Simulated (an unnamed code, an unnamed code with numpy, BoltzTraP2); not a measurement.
# Band extrema and thermoelectric coefficients of ZnSnN2 (invented, started as alpha-NaFeO2), part 3 of 4

Wanted: the gap, valleys, effective masses and constant-relaxation-time transport of ZnSnN2 (invented, started as alpha-NaFeO2).

unnamed code; DFT LDA, scalar-relativistic, plane waves, PAW.

So far, gap on the ground-state mesh (eV): step 2 (a first look on a coarse mesh) 0.0106; step 3 (rough relaxation) 0.867; step 4 (relaxation) 0.685; step 5 (tight relaxation) 0.685. The relaxed cell has a = 3.138, c = 15.243 Å (conventional setting).

**9. Effective masses**

Central differences along 13 directions give the curvature at each extremum. Two step lengths are used, which the caption names.

Contents of input.yaml:

```yaml
crystal:
  lattice:
    - [1.5690133856, 0.9058701416, 5.0811634759]
    - [-1.5690133856, 0.9058701416, 5.0811634759]
    - [0.0, -1.8117407601, 5.0811633908]
  atoms:
    - { symbol: Zn, position: [1.0, 0.0, 0.0] }
    - { symbol: Sn, position: [0.5, 0.5, 0.5] }
    - { symbol: "N", position: [0.2476371303, 0.2476371303, 0.2476371303] }
    - { symbol: "N", position: [0.7523628697, 0.7523628697, 0.7523628697] }
kpoints:
  mp_grid: { grid: [12, 12, 12] }
hamiltonian:
  xc: lda
scf:
  occupations: { method: gaussian, width: 0.01 }
  n_extra_bands: 10
output:
  eigenvalues: true
  eigenstates:
    kpoints:
      - [0.0, -0.5, -0.5]
      - [0.00199773, -0.50199773, -0.5]
      - [0.00115339, -0.49884661, -0.50230678]
      - [0.006469538, -0.493530462, -0.493530462]
      - [0.002228178, -0.500597039, -0.50163114]
      - [0.000597039, -0.502228178, -0.49836886]
      - [0.005987263, -0.496837954, -0.495425346]
      - [-0.003162046, -0.505987263, -0.504574654]
      [... 204 more points cut here ...]
checkpoint:
  read: start.run
  write: ck
  compress: false
  write_wavefunctions: false
  write_every: 100000
```

Started as:

```bash
$ dft run input.yaml --threads 2 --pin off --max-ram 5120MiB --backend cpu --events-out ev --progress --plain --runs-dir out
```

Numbers of over 12 decimals in the logs are rounded to 6 here.

Output:

```text
[...]
Crystal: 4 atoms, lattice volume = 43.332 Å³
Basis set: ecut = 420 eV, 833 PW (Γ), FFT grids on a1−a3, a2−a3, a3
Bands: 28, of which v1, the nominal top of the filled ones, is band 18 counted from 1 (17 counted from 0)
Symmetry: 12 space group operations
[...]
k-points: 189 of 1728
[...]
SCF iter   6: F=-9872.792750 eV  HF=-9872.792750 eV  |F-HF|=3.64e-12  |Δ(HF+E_count)|=    0.00e0  Δρ=7.33e-8  dr2=1.54e-12  ethr=1.00e-12  ⟨swp⟩=1.0  Hψ=11340  notcnv=0
SCF 1 converged in 6 iterations: F = -9872.792750 eV  dr2 = 1.54e-12
[...]
SCF converged after 6 iterations
Free energy (F): -9872.792750 eV
[...]
Internal energy: -9872.792750 eV  (E = F + TS)
E sigma→0 (E₀):  -9872.792750 eV
Fermi energy:    13.529873 eV
[...]
--- Band table (eV; the first three rows and the last of 189) ---
  k-point 0: bands = [... 14 lower, 12.0952, 12.3127, 13.0114, 13.0114, 14.1742, 16.6203, 21.4039, 21.4039, ... 6 higher]
  k-point 1: bands = [... 14 lower, 12.0366, 12.1271, 12.5410, 12.8809, 14.9350, 17.1787, 20.1969, 21.6592, ... 6 higher]
  k-point 2: bands = [... 14 lower, 10.9035, 11.8616, 12.4250, 12.5717, 16.1969, 17.9275, 19.3719, 22.2900, ... 6 higher]
  k-point 188: bands = [... 14 lower, 12.5170, 12.5170, 12.5365, 12.5365, 16.4878, 17.1147, 21.1951, 22.6309, ... 6 higher]
```

Run time: 2.9 s. Hardware: 2 threads of AMD EPYC 9R45, shared host; peak memory 0.52 GiB.

This step gave:

| Quantity | Value |
| --- | --- |
| gap | 0.6781 eV |
| least direct gap at the extrema | 0.735 eV |

Principal masses from central differences at 0.008 and 0.03 1/Å; none where several bands meet, where no mass tensor could be fitted or where the gap at the point is too small for a parabola. Band extrema:

```csv
band,point,k1,k2,k3,valleys in the zone,degeneracy,E - E_VBM (eV),direct gap there (eV),m1 (m_e),m2 (m_e),m3 (m_e),DOS mass of one valley (m_e),conductivity mass (m_e),non-parabolicity (1/eV)
conduction,F,0,-0.5,-0.5,3,1,0.6781,0.735,0.239,0.251,0.674,0.343,0.31,-
conduction,Γ,0,0,0,1,1,0.9801,1.163,0.14,0.14,0.145,0.142,0.142,-
valence,Γ-S_0 0.58,7.00e-4,0.1995,-0.1987,6,1,0,4.527,0.277,0.802,20.6,1.66,0.612,-
valence,"(0.16,-0.24,-0.08)",0.1597,-0.238,-0.077,12,1,-0.0023,4.235,0.274,0.794,20.6,1.65,0.605,-
```

Cartesian directions of the cell. Directional masses, by row:

```csv
band,point,branch from the edge,offset from the edge (eV),m along 100 (m_e),m along 010 (m_e),m along 001 (m_e),m along 110 (m_e),m along 101 (m_e),m along 011 (m_e),m along 111 (m_e)
conduction,F,1,0,0.327,0.263,0.358,0.361,0.544,0.373,0.606
conduction,Γ,1,0,0.14,0.14,0.145,0.14,0.142,0.142,0.142
valence,Γ-S_0 0.58,1,0,0.778,0.794,0.422,0.784,2.84,1.02,10.5
valence,"(0.16,-0.24,-0.08)",1,0,0.804,0.764,0.416,0.878,0.525,0.28,0.36
```

The refined gap is 0.678 eV, 7 meV under the value on the ground-state mesh, which misses an extremum.

**10. Boltzmann transport at constant relaxation time**

The bands are interpolated by star functions and summed on a fine mesh. With rigid bands and one relaxation time τ, the Seebeck coefficient is free of τ and the conductivities scale with it.

This step: DFT LDA, scalar-relativistic, plane waves, PAW (unnamed code with numpy post-processing).

Numbers from this step:

- hole density-of-states mass at 300 K: 5.96 m_e, all valleys
- electron density-of-states mass at 300 K: 0.701 m_e, all valleys; rough where light
- gap used: 0.6781 eV

Rigid bands, constant relaxation time; rows that the mesh does not resolve are left out; y agrees with x. Transport, by row, the first 40 of 48 rows:

```csv
T (K),"doping (cm^-3, + holes)",mu - E_VBM (eV),S x (uV/K),S z (uV/K),sigma/tau x (1/(Ω m s)),sigma/tau z (1/(Ω m s)),kappa_e/tau x (W/(m K s)),kappa_e/tau z (W/(m K s)),S² sigma/tau x (W/(m K² s)),S² sigma/tau z (W/(m K² s)),"R_H, B along z (cm³/C)",Lorenz number (1e-8 V²/K²),conductivity mass (m_e),minority/majority carriers,mean S with tau ~ 1/DOS (uV/K)
300,-1.00e21,1.206,-21.2,-21,9.31e19,8.41e19,6.75e14,6.10e14,4.19e10,3.71e10,-0.00603,2.42,0.313,2.00e-21,-11.2
300,-3.00e20,0.9197,-42.7,-43.5,2.92e19,2.60e19,2.07e14,1.85e14,5.32e10,4.92e10,-0.0197,2.36,0.3,4.30e-16,-27.1
300,-1.00e20,0.7883,-86.9,-87.9,9.88e18,8.68e18,6.44e13,5.67e13,7.46e10,6.71e10,-0.0591,2.17,0.297,2.10e-13,-64.1
300,-3.00e19,0.7154,-164.8,-165.9,2.95e18,2.57e18,1.74e13,1.52e13,8.01e10,7.07e10,-0.197,1.97,0.3,1.20e-11,-133.6
300,-1.00e19,0.6745,-251.1,-252.1,9.78e17,8.49e17,5.49e12,4.80e12,6.16e10,5.40e10,-0.59,1.88,0.301,1.70e-10,-215
300,-3.00e18,0.6389,-351.8,-352.9,2.93e17,2.54e17,1.61e12,1.41e12,3.62e10,3.16e10,-1.97,1.84,0.302,2.20e-9,-313.4
300,-1.00e18,0.6092,-445.6,-446.7,9.74e16,8.45e16,5.33e11,4.65e11,1.93e10,1.69e10,-5.9,1.83,0.303,2.10e-8,-406.4
300,-1.00e17,0.5491,-643.6,-644.7,9.74e15,8.44e15,5.32e10,4.64e10,4.03e9,3.51e9,-59,1.82,0.303,2.20e-6,-604.1
300,1.00e17,0.212,913.1,913.1,3.75e15,7.02e15,2.08e10,3.55e10,3.12e9,5.86e9,59.8,1.77,0.582,2.20e-6,872.2
300,1.00e18,0.1525,714.7,714.7,3.75e16,7.02e16,2.08e11,3.55e11,1.91e10,3.59e10,5.98,1.77,0.582,2.20e-8,674.1
300,3.00e18,0.124,620.1,620.1,1.12e17,2.11e17,6.23e11,1.06e12,4.32e10,8.10e10,1.99,1.77,0.582,2.40e-9,579.5
300,1.00e19,0.0927,516.5,516.5,3.75e17,7.02e17,2.08e12,3.55e12,9.99e10,1.87e11,0.598,1.77,0.582,2.20e-10,476
300,3.00e19,0.0638,422.2,422.1,1.12e18,2.11e18,6.26e12,1.07e13,2.00e11,3.75e11,0.199,1.78,0.582,2.30e-11,382
300,1.00e20,0.0308,319.9,319.4,3.74e18,7.02e18,2.11e13,3.59e13,3.82e11,7.17e11,0.0596,1.8,0.583,2.00e-12,280.6
300,3.00e20,-0.0028,229.2,227.7,1.12e19,2.10e19,6.53e13,1.10e14,5.86e11,1.09e12,0.0198,1.85,0.585,1.80e-13,191.8
300,1.00e21,-0.052,140.5,133.7,3.65e19,6.92e19,2.38e14,3.88e14,7.20e11,1.24e12,0.0058,2.03,0.595,8.00e-15,103.8
600,-1.00e21,1.202,-42,-41.8,9.27e19,8.37e19,1.32e15,1.19e15,1.63e11,1.47e11,-0.00603,2.37,0.314,8.00e-11,-22.7
600,-3.00e20,0.9115,-83.6,-84.7,2.90e19,2.59e19,3.87e14,3.46e14,2.03e11,1.86e11,-0.0198,2.22,0.302,7.40e-8,-55.4
600,-1.00e20,0.7707,-149.8,-151.2,9.81e18,8.67e18,1.18e14,1.05e14,2.20e11,1.98e11,-0.0591,2.01,0.299,3.40e-6,-116.7
600,-3.00e19,0.6767,-242.3,-243.8,2.95e18,2.59e18,3.33e13,2.96e13,1.73e11,1.54e11,-0.197,1.89,0.299,6.90e-5,-205.3
600,-1.00e19,0.6107,-333.2,-334.3,9.83e17,8.62e17,1.12e13,1.03e13,1.09e11,9.64e10,-0.59,1.93,0.299,7.40e-4,-294.9
600,-3.00e18,0.5456,-430.5,-427.1,2.98e17,2.62e17,4.68e12,5.30e12,5.52e10,4.78e10,-1.94,2.85,0.298,0.0087,-396
600,-1.00e18,0.4911,-484.2,-448.9,1.08e17,9.73e16,5.15e12,7.66e12,2.54e10,1.96e10,-5.17,9.54,-,0.07,-482.8
600,-1.00e17,0.4312,-294.8,-90.2,4.22e16,4.47e16,1.07e13,1.49e13,3.67e9,3.64e8,-9.82,46.9,-,0.71,-563.2
600,1.00e17,0.4131,-109,140.7,3.61e16,4.26e16,1.24e13,1.56e13,4.29e8,8.44e8,-8.47,58.5,-,0.71,-572.9
600,1.00e18,0.3535,561.1,654.6,4.75e16,7.62e16,9.67e12,9.20e12,1.49e10,3.27e10,1.69,27.8,-,0.07,-384.3
600,3.00e18,0.3,680.2,679,1.15e17,1.98e17,5.09e12,5.12e12,5.33e10,9.15e10,1.6,5.94,0.596,0.0089,218.1
600,1.00e19,0.238,609.6,592.3,3.73e17,6.49e17,5.48e12,7.09e12,1.39e11,2.28e11,0.538,2.16,0.606,8.10e-4,504.6
600,3.00e19,0.1809,518.1,499.3,1.12e18,1.94e18,1.33e13,1.86e13,3.00e11,4.84e11,0.181,1.81,0.607,9.00e-5,460.1
600,1.00e20,0.1173,415.4,396.1,3.72e18,6.46e18,4.33e13,6.11e13,6.42e11,1.01e12,0.0542,1.77,0.608,7.90e-6,363
600,3.00e20,0.0568,322.7,302.6,1.12e19,1.93e19,1.30e14,1.84e14,1.16e12,1.76e12,0.0179,1.79,0.61,8.10e-7,271.2
600,1.00e21,-0.0183,225.6,203,3.72e19,6.26e19,4.41e14,6.25e14,1.90e12,2.58e12,0.00524,1.83,0.617,5.70e-8,175.5
900,-1.00e21,1.194,-62.1,-61.8,9.22e19,8.32e19,1.91e15,1.71e15,3.55e11,3.18e11,-0.00603,2.3,0.316,3.70e-7,-34.6
900,-3.00e20,0.8963,-118.8,-119.9,2.88e19,2.58e19,5.52e14,4.94e14,4.07e11,3.71e11,-0.0198,2.13,0.304,5.80e-5,-82.7
900,-1.00e20,0.7402,-194.1,-195.2,9.75e18,8.66e18,1.79e14,1.63e14,3.67e11,3.30e11,-0.0591,2.05,0.301,0.0013,-155.2
900,-3.00e19,0.6221,-281.1,-276.2,3.01e18,2.68e18,7.96e13,8.87e13,2.38e11,2.04e11,-0.19,3.17,0.297,0.02,-248.2
900,-1.00e19,0.5405,-307.6,-266.6,1.21e18,1.11e18,9.74e13,1.31e14,1.14e11,7.91e10,-0.444,10.2,-,0.15,-325.6
900,-3.00e18,0.4901,-225.8,-119.9,7.37e17,7.36e17,1.42e14,1.85e14,3.76e10,1.06e10,-0.61,23.5,-,0.52,-370.5
900,-1.00e18,0.4732,-162.8,-32.4,6.50e17,6.80e17,1.58e14,1.99e14,1.72e10,7.11e8,-0.611,28.9,-,0.8,-382.7
900,-1.00e17,0.4654,-127.1,12.9,6.20e17,6.64e17,1.65e14,2.03e14,1.00e10,1.11e8,-0.594,31.1,-,0.98,-387.3
```

Mean of the diagonal. Seebeck coefficient against p-type doping:

| p-type doping (cm^-3) | 300 K (μV/K) | 600 K (μV/K) | 900 K (μV/K) |
| --- | --- | --- | --- |
| 1.0e17 | 913 | -25.8 | -71.3 |
| 1.0e18 | 715 | 592 | -28.3 |
| 3.0e18 | 620 | 680 | 72.5 |
| 1.0e19 | 516 | 604 | 348 |
| 3.0e19 | 422 | 512 | 503 |
| 1.0e20 | 320 | 409 | 451 |
| 3.0e20 | 229 | 316 | 362 |
| 1.0e21 | 138 | 218 | 261 |

The density of states by energy, zero at the valence-band maximum; read off at these points:

```
energy (eV)  density of states (states/eV/cell)
      -1.44                                2.36
      -1.40                                2.24
      -1.20                                2.17
      -1.00                                2.27
      -0.80                                2.24
      -0.60                                2.25
      -0.46                                2.24
      -0.40                                2.09
      -0.20                                2.08
       0.00                               0.151
       0.20                                   0
       0.40                                   0
       0.60                                   0
       0.80                               0.056
       1.00                               0.089
       1.20                               0.130
       1.40                               0.172
       1.60                               0.219
       1.80                               0.257
       2.00                               0.274
```

The hot, lightly doped rows show conduction by both carriers. Its onset is set by the gap, which a semilocal level does not get right.

Settings: bands on 18×18×18 points, 3249 star functions (5 a point), sums on 120×120×120; no shift of the gap.

The thermal density-of-states mass of electrons, 0.70 mₑ, agrees with 0.71 mₑ from the curvature and the valley count.

**11. BoltzTraP2**

BoltzTraP2 reads the same dense bands, as an independent check.

This step: DFT LDA, scalar-relativistic, plane waves, PAW; rigid bands, constant relaxation time (BoltzTraP2 26.3.1).

Started as:

```bash
$ btp2 -vv -n 2 interpolate -m 5 -e -0.2 -E 0.2 boltztrap.boltztrap
$ btp2 -vv -n 2 integrate interpolation.bt2 300:1000:300
```

Output:

```text
[... loader messages cut ...]
INFO    │ successfully loaded a VASP calculation
INFO    │ Fermi energy: 0.497270
INFO    │ Number of independent second-order linear response tensors: 2
INFO    │ Nvalence (before BANDANA) = 36.0
INFO    │ BANDANA output
INFO    │ 12 0.276157 0.322840 True
INFO    │ 13 0.286303 0.444726 True
INFO    │ 14 0.308285 0.459991 True
INFO    │ 15 0.339143 0.459991 True
INFO    │ 16 0.361588 0.480718 True
INFO    │ 17 0.416722 0.484743 True
INFO    │ 18 0.509792 0.650919 True
INFO    │ 19 0.610784 0.710263 True
INFO    │ 20 0.687303 0.790335 True
INFO    │ Nvalence (after BANDANA chops off low and high lying bands) = 12.0
INFO    │ there are 580 irreducible k points in the input
INFO    │ 2900 irreducible k points have been requested
INFO    │ 12 unique rotations
INFO    │ 34800 total k points in the sphere
INFO    │ 3056 irreducible k points have been generated
INFO    │ the interpolation took 0.615 s
INFO    │ about to save the results to <dir>
INFO    │ saving the results took 0.106 s
INFO    │ successfully loaded a BT2 calculation
INFO    │ Fermi energy: 0.497270
INFO    │ sucessfully loaded interpolation.bt2
INFO    │ rebuilding the bands took 0.765 s
INFO    │ computing the DOS took 0.33 s
INFO    │ smoothing the DOS took 0.000384 s
INFO    │ Temperatures: [300. 600. 900.]
INFO    │ Fermi level from DFT: 0.497270
INFO    │ Refined Fermi level: 0.497430
INFO    │ Intrinsic chemical potential for each T: [0.49743027 0.49743027 0.50195035]
INFO    │ Chemical potentials: [0.3018152  0.30228999 0.30276479 0.30323958 0.30371437 0.30418917
INFO    │  ...
INFO    │ computing the FD moments took 0.177 s
INFO    │ trace output file: interpolation.trace
INFO    │ conductivity/seebeck output file: interpolation.condtens
INFO    │ Hall coefficient output file: interpolation.halltens
INFO    │ JSON output file: interpolation.btj
```

Wall time 4.2 s (2 threads); peak memory 0.66 GiB; 5.2 s of CPU time.

(Continued in part 4 of 4.)

[Launcher and loader lines and one remark on files are left out of these logs.]

[Logs are printed without paths, hosts, clocks, repeated set-up lines and the standing remarks that a program may print on its own settings, such as how far it seeks lower states.]

[Hosts, paths, dates, database ids (printed as entryN), source tags and the programs' standing remarks are cut or masked in the printed files.]
